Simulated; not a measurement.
# Quasiparticle gap of In2S3 (alpha (ferroelectric) quintuple layer)

Aim: the quasiparticle gap of In2S3 (alpha (ferroelectric) quintuple layer), starting from PBE.

Method: PBE, then G0W0 on it, plane waves, PAW.

## Step 1: The structure

The cell holds 5 atoms: 3 S and 2 In. Cell: a = 3.930 Å, b = 3.930 Å, c = 40.800 Å, α = 90.0°, β = 90.0°, γ = 120.0°. Vacuum lies along c.

The start is a generated structure, not a measured one. The Coulomb interaction is cut off across the vacuum.

## Step 2: Relaxation

The structure is relaxed first.

This step: DFT, PBE, plane waves, PAW; PAW set soft_1.

Contents of input.yaml:

```yaml
crystal:
  lattice:
    - [3.93, 0.0, 0.0]
    - [-1.965, 3.4034798369, 0.0]
    - [0.0, 0.0, 40.8]
  atoms:
    - { symbol: S, position: [0.0, 0.0, 0.5833333333] }
    - { symbol: In, position: [0.3333333333, 0.6666666667, 0.5526960784] }
    - { symbol: S, position: [0.3333333333, 0.6666666667, 0.4901960784] }
    - { symbol: In, position: [0.6666666667, 0.3333333333, 0.4485294118] }
    - { symbol: S, position: [0.0, 0.0, 0.4166666667] }
  periodic: [true, true, false]
kpoints:
  mp_grid: { grid: [6, 6, 1] }
hamiltonian:
  xc: pbe
  pseudopotentials: { kind: paw, paw: { folder: soft_1 } }
scf:
  occupations: { method: fermi_dirac, width: 0.02 }
relax:
  f_tol: 0.01
  max_steps: 100
  cell: {}
```

Run with:

```sh
$ dft run input.yaml --threads 4 --pin off --max-ram 17510MiB --backend cpu --events-out ev --progress --plain --runs-dir out
```

Numbers of over 12 decimals in the logs are rounded to 6 here.

What it wrote:

```text
Engine: dft, aarch64-unknown-linux-gnu
Pseudopotentials: kind: paw
Pseudopotential: S, paw, valence charge 6, recommended cutoff 420 eV (normal), soft_1/S.paw
Pseudopotential: In, paw, valence charge 13, recommended cutoff 420 eV (normal), soft_1/In.paw
Functional definition: PBE
  parameter kappa = 0.804
  parameter beta = 0.066725
  exchange = pbe_x(kappa = kappa, mu = beta*pi^2/3)
  correlation = pbe_c(beta = beta)
Crystal: 5 atoms, lattice volume = 545.728 Å³
Basis set: ecut = 420 eV, 10769 PW (Γ), exchange–correlation on 54×54×576 points (8 copies of the dense FFT grid, shifted against one another)
Bands: 27, of which v1, the nominal top of the filled ones, is band 22 counted from 1 (21 counted from 0)
Symmetry: 6 space group operations
Space group: P3m1 (ITA 156), of the structure as read, at distance tolerance 8.2e-5 Å
k-points: 7 of 36 (time reversal used)
Non-local potential: S, projectors of the file, l = 0: 2, l = 1: 2, l = 2: 1
Non-local potential: In, projectors of the file, l = 0: 2, l = 1: 2, l = 2: 2, l = 3: 1
PAW form: soft (Blöchl's): semilocal exchange-correlation on the pseudo side does not see the compensation charge
PAW one-centre angular grid: S, 110 points (default); XC on 64 Gauss nodes
PAW one-centre angular grid: In, 590 points (default); XC on 64 Gauss nodes
Initial density: superposition of atomic densities (neutral atoms: chi_scale 0, normalization atom)
Initial wavefunctions: pseudopotential atomic-orbital guess
Functional: x = pbe(κ = 0.804, μ = 0.219515), c = pbe(β = 0.066725)
SCF iter   1: F=—  HF=-13905.866265 eV  |F-HF|=—  |Δ(HF+E_count)|=         —  Δρ=1.97e-2  dr2=5.41e0  ethr=3.10e-3  ⟨swp⟩=16.3  Hψ=1553  notcnv=0
preconditioner: auto → Resta (q_TF=auto, 1.793 Å⁻¹)  ε∞=1.7  [insulator: Δε(μ)=1.994 eV  Ē_g=12.437 eV  σ=0.020 eV  W_gap=1.00  n_scr=22 (ndim 8)  ℏωp=10.5 eV  f_vac=0.737  D(μ)=0.00/eV (n_scr^D=0)  ε∞_Penn≈1.7  vacuum switching on, ρ_ref=1.1e-2 e/Å³]
SCF iter   2: F=—  HF=-13905.378313 eV  |F-HF|=—  |Δ(HF+E_count)|=   4.88e-1  Δρ=1.61e-2  dr2=3.06e1  ethr=3.10e-3  ⟨swp⟩=6.1  Hψ=619  notcnv=0  defer=7  recentre
preconditioner: auto → LDOS  [insulator: Δε(μ)=0.119 eV  Ē_g=12.375 eV  σ=0.020 eV  W_gap=0.70  n_scr=22 (ndim 8)  ℏωp=10.5 eV  f_vac=0.740  D(μ)=4.30/eV (n_scr^D=14)  ε∞_Penn≈1.7  β→1.0]
SCF iter   3: F=—  HF=-13904.936985 eV  |F-HF|=—  |Δ(HF+E_count)|=   4.41e-1  Δρ=1.15e-2  dr2=1.80e0  ethr=3.10e-3  ⟨swp⟩=5.3  Hψ=554  notcnv=0  defer=1
SCF iter   4: F=—  HF=-13904.693669 eV  |F-HF|=—  |Δ(HF+E_count)|=   2.43e-1  Δρ=5.26e-3  dr2=8.61e-1  ethr=3.10e-3  ⟨swp⟩=3.6  Hψ=428  notcnv=0  defer=7
SCF iter   5: F=—  HF=-13904.554431 eV  |F-HF|=—  |Δ(HF+E_count)|=   1.39e-1  Δρ=1.82e-3  dr2=1.51e-1  ethr=1.96e-3  ⟨swp⟩=4.0  Hψ=383  notcnv=0  defer=6
SCF iter   6: F=—  HF=-13904.537706 eV  |F-HF|=—  |Δ(HF+E_count)|=   1.67e-2  Δρ=9.76e-4  dr2=2.31e-2  ethr=3.43e-4  ⟨swp⟩=4.1  Hψ=384  notcnv=0  defer=6
SCF iter   7: F=—  HF=-13904.535793 eV  |F-HF|=—  |Δ(HF+E_count)|=   1.91e-3  Δρ=3.56e-4  dr2=5.19e-3  ethr=5.26e-5  ⟨swp⟩=3.9  Hψ=326  notcnv=0  defer=6
SCF iter   8: F=—  HF=-13904.535614 eV  |F-HF|=—  |Δ(HF+E_count)|=   1.79e-4  Δρ=1.70e-4  dr2=1.32e-4  ethr=1.18e-5  ⟨swp⟩=2.7  Hψ=302  notcnv=0  defer=6
SCF iter   9: F=—  HF=-13904.535668 eV  |F-HF|=—  |Δ(HF+E_count)|=   5.35e-5  Δρ=5.96e-5  dr2=8.01e-5  ethr=3.00e-7  ⟨swp⟩=3.7  Hψ=489  notcnv=0  defer=6
SCF iter  10: F=—  HF=-13904.535754 eV  |F-HF|=—  |Δ(HF+E_count)|=   8.62e-5  Δρ=1.69e-5  dr2=3.87e-6  ethr=1.82e-7  ⟨swp⟩=3.0  Hψ=371  notcnv=0  defer=6
SCF iter  11: F=—  HF=-13904.535754 eV  |F-HF|=—  |Δ(HF+E_count)|=   4.27e-7  Δρ=5.51e-6  dr2=1.31e-7  ethr=8.80e-9  ⟨swp⟩=3.6  Hψ=459  notcnv=0  defer=6
SCF iter  12: F=—  HF=-13904.535755 eV  |F-HF|=—  |Δ(HF+E_count)|=   2.71e-7  Δρ=2.18e-6  dr2=1.65e-7  ethr=2.27e-10  ⟨swp⟩=7.0  Hψ=938  notcnv=0
SCF iter  13: F=-13904.535755 eV  HF=-13904.535755 eV  |F-HF|=2.08e-9  |Δ(HF+E_count)|=   6.07e-9  Δρ=6.42e-7  dr2=5.49e-9  ethr=2.27e-10  ⟨swp⟩=4.7  Hψ=873  notcnv=0
SCF 1 converged in 13 iterations: F = -13904.535755 eV  dr2 = 5.49e-9
  greatest PAW one-centre occupation: 0.985 electrons in one spin orbital (limit 2), on the In atom at site 3 (counted from 0), in its partial waves of l = 2
relax step   1: F+E_penalty+E_count = -13904.53575459 eV  Δ(F+E_penalty+E_count) = +0.000e0 eV  max|allowed force component| = 6.876e-1 eV/Å  Δτ_max = 0.0000 Å  P = -1.756 N/m  Ω = 545.728 Å³  fix = [c, alpha, beta]  reactions: c +0.000 N/m  (13 SCF iters, dr2 threshold 1.00e-7 eV, accepted)
[...]
relax step   2: F+E_penalty+E_count = -13904.70937455 eV  Δ(F+E_penalty+E_count) = -1.736e-1 eV  max|allowed force component| = 1.327e-1 eV/Å  Δτ_max = 0.1947 Å  P = +0.172 N/m  Ω = 543.590 Å³  energy of the carried Pulay correction = +6.028e-5 eV  fix = [c, alpha, beta]  reactions: c +0.000 N/m  (8 SCF iters, dr2 threshold 5.00e-7 eV, accepted)
[...]
relax step   3: F+E_penalty+E_count = -13904.71158799 eV  Δ(F+E_penalty+E_count) = -2.213e-3 eV  max|allowed force component| = 2.145e-2 eV/Å  Δτ_max = 0.0223 Å  P = +0.116 N/m  Ω = 544.669 Å³  energy of the carried Pulay correction = +2.981e-5 eV  fix = [c, alpha, beta]  reactions: c +0.000 N/m  (6 SCF iters, dr2 threshold 5.00e-7 eV, accepted)
[...]
relax step   4: F+E_penalty+E_count = -13904.71168435 eV  Δ(F+E_penalty+E_count) = -9.636e-5 eV  max|allowed force component| = 4.399e-3 eV/Å  Δτ_max = 0.0028 Å  P = +0.030 N/m  Ω = 545.242 Å³  energy of the carried Pulay correction = +1.367e-5 eV  fix = [c, alpha, beta]  reactions: c +0.000 N/m  (7 SCF iters, dr2 threshold 2.88e-8 eV, accepted)
[...]
relax step   5: F+E_penalty+E_count = -13904.71167179 eV  Δ(F+E_penalty+E_count) = +1.256e-5 eV  max|allowed force component| = 4.408e-3 eV/Å  Δτ_max = 0.0000 Å  P = +0.031 N/m  Ω = 545.242 Å³  fix = [c, alpha, beta]  reactions: c +0.000 N/m  stress off target by 3.07e-2 N/m on what of the cell is left free  SCF on the basis re-selected at this cell (its energy is not comparable with the rows above)  (10 SCF iters)
basis re-selected at this cell: Δ(F+E_penalty+E_count) = +1.256e-5 eV, ΔP = +0.000 N/m vs the last step (what re-selecting the basis moved, of the pressure what is left beyond the Pulay correction that the steps carried, after the strain that the cell walked since its last selection, with what the two solves' SCF thresholds leave and, on support functions, any second-order correction that the steps lacked; it is no m [...]
SCF converged after 10 iterations
Free energy (F): -13904.711672 eV
Harris-Foulkes:  -13904.711672 eV  (|F-HF|=1.82e-12)
Internal energy: -13904.711672 eV  (E = F + TS)
E sigma→0 (E₀):  -13904.711672 eV
Fermi energy:    -5.735517 eV
--- Per-component energies (eV) ---
  E_band       = -667.593246
  E_kinetic    = 751.191105
  E_local      = -101279.824232  (includes V_loc(G=0)·N_el)
  E_nonlocal   = 759.466308
  E_hartree    = 50056.314590
  E_xc         = -548.923042
  E_vxc        = -422.263398  (∫ρ·V_xc dr)
  E_paw        = -10248.218370  (= ΣΔE_a)
  E_vpaw       = -588.792469  (= ΣTr[D̂ρ^β])
  E_aug_tail   = 0.000292  (compensation charges beyond the density's cutoff)
  E_ewald      = 46605.281677
  E_smearing   = -0.000000  (= −TS)
  E_closure    = -0.000000  (closes the sum)
  Σ components = -13904.711672   (vs F -13904.711672, Δ=0.00e0)
--- Forces (eV/Å), atoms counted from 1 ---
  atom   1  S      0.00000000    -0.00000000    -0.00033569
  atom   2  In     0.00000000     0.00000000     0.00283160
  atom   3  S      0.00000000    -0.00000000    -0.00440783
  atom   4  In     0.00000000    -0.00000000    -0.00048980
  atom   5  S      0.00000000     0.00000000     0.00240139
  max |Σ_I F_I| component: 3.25e-7 eV/Å
--- 2D stress c σ (N/m, compression-positive) ---
        0.030747       0.000000      -0.000000
        0.000000       0.030747      -0.000000
       -0.000000      -0.000000       0.000000
  P = ½ c Tr σ = 0.0307 N/m
--- Relaxed structure (4 steps of the walk, 4 accepted, 1 SCFs on fresh bases) ---
  F+E_penalty+E_count = -13904.71167179 eV   max|allowed force component| = 4.408e-3 eV/Å   (the final SCF, on the basis selected at the relaxed cell)
  cell:  # Å, volume = 545.2418 Å³
    - [3.928251, -1.294780912808747e-19, 0]
    - [-1.964125, 3.401965, 0]
    - [0, 0, 40.8]
  atoms:
    - { symbol: S, position: [-1.4802973661453336e-17, -3.330669073907781e-17, 0.578045] }
    - { symbol: In, position: [0.333333, 0.666667, 0.549978] }
    - { symbol: S, position: [0.333333, 0.666667, 0.490898] }
    - { symbol: In, position: [0.666667, 0.333333, 0.451019] }
    - { symbol: S, position: [-1.480297366145334e-17, -3.330669073907781e-17, 0.421481] }
```

The job ended after 11 s (4 threads of Arm Neoverse V2, shared host; peak memory 0.75 GiB).

Step by step:

```csv
step,energy less that of the first step (eV),largest force component (eV/Å),volume (Å³)
1,0.0000,0.6876,545.73
2,-0.1736,0.1327,543.59
3,-0.1758,0.0214,544.67
4,-0.1759,0.0044,545.24
5*,-0.1759,0.0044,545.24
```

Relaxation steps marked * repeat the geometry before them on a plane-wave basis chosen anew for their cell, so energy and pressure can jump there.

Forces are held to the 6 operations that the run works with; a distortion that breaks them can't arise in this run.

```csv
cell as run,before,after,change
a (Å),3.930,3.928,-0.0 %
b (Å),3.930,3.928,-0.0 %
```

The atoms that moved most (Å, along periodic axes as changes of fractional coordinates times the final cell, across vacuum about the mean position):

```
atom     dx     dy      dz  length
  S1  0.000  0.000  -0.216   0.216
  S5  0.000  0.000   0.196   0.196
 In2  0.000  0.000  -0.111   0.111
 In4  0.000  0.000   0.102   0.102
  S3  0.000  0.000   0.029   0.029
```

Final coordinates:

```xyz
5
Lattice="3.9283 0.0000 0.0000 -1.9641 3.4020 0.0000 0.0000 0.0000 40.8000" Properties=species:S:1:pos:R:3
S     0.0000    0.0000   23.5843
In    0.0000    2.2680   22.4391
S     0.0000    2.2680   20.0286
In    1.9641    1.1340   18.4016
S     0.0000    0.0000   17.1964
```

## Step 3: The PBE band structure

Levels along a band path and on the mesh show where this functional puts the band edges.

The cell differs from the one that the last finished run ended in (c 40.800 → 36.000 Å).

Contents of input.yaml:

```yaml
crystal:
  lattice:
    - [3.9282506476, 0.0, 0.0]
    - [-1.9641253238, 3.4019648532, 0.0]
    - [0.0, 0.0, 36.0]
  atoms:
    - { symbol: S, position: [0.0, 0.0, 0.5887196064] }
    - { symbol: In, position: [0.3333333333, 0.6666666667, 0.556910263] }
    - { symbol: S, position: [0.3333333333, 0.6666666667, 0.4899524445] }
    - { symbol: In, position: [0.6666666667, 0.3333333333, 0.4447560755] }
    - { symbol: S, position: [0.0, 0.0, 0.4112803936] }
  periodic: [true, true, false]
kpoints:
  mp_grid: { grid: [6, 6, 1] }
  band_path:
    path:
      - [0, 0, 0]
      - [0.5, 0, 0]
      - [0.3333333333333, 0.3333333333333, 0]
      - [0, 0, 0]
    npoints: 10
hamiltonian:
  xc: pbe
  pseudopotentials: { kind: paw, paw: { folder: soft_1 } }
scf:
  occupations: { method: fermi_dirac, width: 0.02 }
  n_extra_bands: 5
output:
  eigenvalues: true
  forces: true
  stress: true
  write_density: true
  write_potential: true
  elf: true
  volumetric_format: npy
```

What it wrote:

```text
[...]
Crystal: 5 atoms, lattice volume = 481.096 Å³
Basis set: ecut = 420 eV, 9529 PW (Γ), exchange–correlation on 54×54×486 points (8 copies of the dense FFT grid, shifted against one another)
Bands: 27, of which v1, the nominal top of the filled ones, is band 22 counted from 1 (21 counted from 0)
Symmetry: 6 space group operations
[...]
k-points: 7 of 36 (time reversal used)
[...]
SCF iter   1: F=—  HF=-13906.019818 eV  |F-HF|=—  |Δ(HF+E_count)|=         —  Δρ=2.13e-2  dr2=4.88e0  ethr=3.10e-3  ⟨swp⟩=17.0  Hψ=1647  notcnv=0
[...]
SCF iter  12: F=-13904.711663 eV  HF=-13904.711663 eV  |F-HF|=3.83e-8  |Δ(HF+E_count)|=   6.49e-7  Δρ=2.98e-6  dr2=6.90e-8  ethr=2.27e-10  ⟨swp⟩=28.4  Hψ=2455  notcnv=0
SCF 1 converged in 12 iterations: F = -13904.711663 eV  dr2 = 6.90e-8
[...]
NSCF: frozen V_eff on 31 k-points
WARN: The input density's exchange-correlation potential varies sharply where the density is thin. Do not read a vacuum level from v_tot or v_xc, or from such a field of the output density. On a cell that repeats whose density bears no net charge and no dipole along the vacuum's axis use v_es (v_loc + v_h of the components); under efield.dipole_correction with no amplitude use v_es + v_field, which holds any external [...]
SCF converged after 12 iterations
Free energy (F): -13904.711663 eV
[...]
Internal energy: -13904.711663 eV  (E = F + TS)
E sigma→0 (E₀):  -13904.711663 eV
Fermi energy:    -5.735382 eV
[...]
--- Forces (eV/Å), atoms counted from 1 ---
  atom   1  S     -0.00000000     0.00000000    -0.00023731
  atom   2  In     0.00000000    -0.00000000     0.00274624
  atom   3  S     -0.00000000     0.00000000    -0.00445236
  atom   4  In    -0.00000000     0.00000000    -0.00037022
  atom   5  S      0.00000000    -0.00000000     0.00229960
  max |Σ_I F_I| component: 1.41e-5 eV/Å
--- 2D stress c σ (N/m, compression-positive) ---
        0.030862      -0.000000       0.000000
       -0.000000       0.030862       0.000000
        0.000000       0.000000       0.000000
  P = ½ c Tr σ = 0.0309 N/m
--- Band table (eV; the first three rows and the last of 7) ---
  k-point 0: bands = [... 18 lower, -6.7154, -6.7154, -6.4112, -6.4112, -5.1723, -3.7083, -2.0896 (-2.0896°), -1.1151, ... 1 higher]
  k-point 1: bands = [... 18 lower, -7.2441, -7.1595, -6.7775, -6.3350, -4.3412, -3.0722, -2.0051 (-2.0051°), -1.2300, ... 1 higher]
  k-point 2: bands = [... 18 lower, -7.8749, -7.7440, -6.8056, -6.4053, -4.0614, -3.4855, -2.6832, -0.9165, ... 1 higher]
  k-point 6: bands = [... 18 lower, -8.3569, -8.2989, -7.6706, -6.4843, -3.4061, -3.2729, -1.8680, -0.9529, ... 1 higher]
  ° read free of the cell's end (the report's vacuum.weakly_bound_levels)
```

The job ended after 7 s (4 threads; peak memory 0.77 GiB; 27 s of CPU time).

The column dr2 measures how far the density is from self-consistency, as an energy; F and HF (Harris–Foulkes) agree once it is small.

This step gave:

| Quantity | Value |
| --- | --- |
| filled bands | 22 |
| gap | 1.163 eV |
| valence top at | k = (0.000, 0.167, 0.000) |
| conduction bottom at | Γ |
| least direct gap | 1.239 eV |
| cell height | 36 Å |
| thickness between outer atoms | 6.388 Å |
| ionisation potential (top face) | 5.627 eV |
| electron affinity (top face) | 4.465 eV |

Over mesh and path the gap is 1.163 eV, from k = (0.000, 0.167, 0.000) to k = Γ. The least direct gap found is 1.239 eV, at k = Γ. The program's warnings for this run: xc potential rough in thin density.

Electronic bands along the path, in eV, zero at the top of the highest nominally filled band:

```csv
point,band 19,band 20,band 21,band 22,band 23,band 24,band 25,band 26
Γ,-0.38,-0.38,-0.08,-0.08,1.16,2.63,4.25,5.22
halfway,-1.28,-1.14,-0.47,-0.02,2.30,3.13,3.96,5.32
M,-1.82,-1.65,-0.45,-0.13,2.09,2.54,3.39,5.31
halfway,-2.00,-1.77,-0.89,-0.19,2.68,2.88,4.00,5.39
K,-2.02,-1.96,-1.34,-0.15,2.93,3.06,4.47,5.38
halfway,-1.93,-0.85,-0.60,-0.29,2.63,3.32,4.29,4.95
Γ,-0.38,-0.38,-0.08,-0.08,1.16,2.63,4.25,5.22
```

Electrostatic potential energy in the ca plane at fractional y = 0.667, with atoms of In and S within 0.2 Å of it. With pseudopotentials it is smooth inside the atoms' cores, unlike the true potential.

Ten even steps from '0' (-43 eV) to '9' (1 eV), each cell a mean:
```
99999999999999999999888778899999988888889999
99999999999999999998887778899999999888889999
99999999999999999999888778899999988888889999
99999999999999999999998888888899877778899999
99999999999999999999999998743578742247899999
99999999999999999999999998400047500004789999
99999999999999999999999997201037400003789999
99999999999999999999999998400057510014889999
99999999999999999999999988864688752247899999
99999999999999999999988888888999887778899999
```
Columns run along c (16.0 Å, from fractional 0.21 to 0.65 of the cell; values clipped at the 3rd and 97th percentile), rows up along a (3.9 Å). Atoms in or near the plane, at fractional coordinates: In at (0.56, 0.33), S at (0.49, 0.33).

ELF in the ca plane at fractional y = 0.667, with atoms of In and S within 0.2 Å of it. It is the smooth field of the valence electrons, not physical close to the nuclei.

Ten even steps from '0' (0.00) to '9' (0.88), each cell a mean:
```
00000000000000013567874211122210012467776531
00000000000000013678874221110000002467877531
00000000000000013567764211233321012357776421
00000000000000001234543212588863222234543210
00000000000000000011111115899985222222211000
00000000000000000000000026963686210012110000
00000000000000000000000027820386210002110000
00000000000000000000000026975796220012110000
00000000000000000012221114899985222222221000
00000000000000001345553212478753222235554210
```
Columns run along c (16.0 Å, from fractional 0.21 to 0.65 of the cell), rows up along a (3.9 Å). Atoms in or near the plane, at fractional coordinates: In at (0.56, 0.33), S at (0.49, 0.33).

(Continued in part 2 of 2.)

[Paths, hosts, dates, memory and timing lines, banners, echoed tables and standing remarks are left out of the program output.]

[Logs are printed without paths, hosts, clocks, repeated set-up lines and the standing remarks that a program may print on its own settings, such as how far it seeks lower states.]

[Runs of the session that timed out or met a known fault of the program may be left out.]

[Cells called generated may have been cut or substituted from an entry of the Crystallography Open Database or the Materials Project.]

[Hosts, paths, dates, database ids (printed as entryN), source tags and the programs' standing remarks are cut or masked in the printed files.]
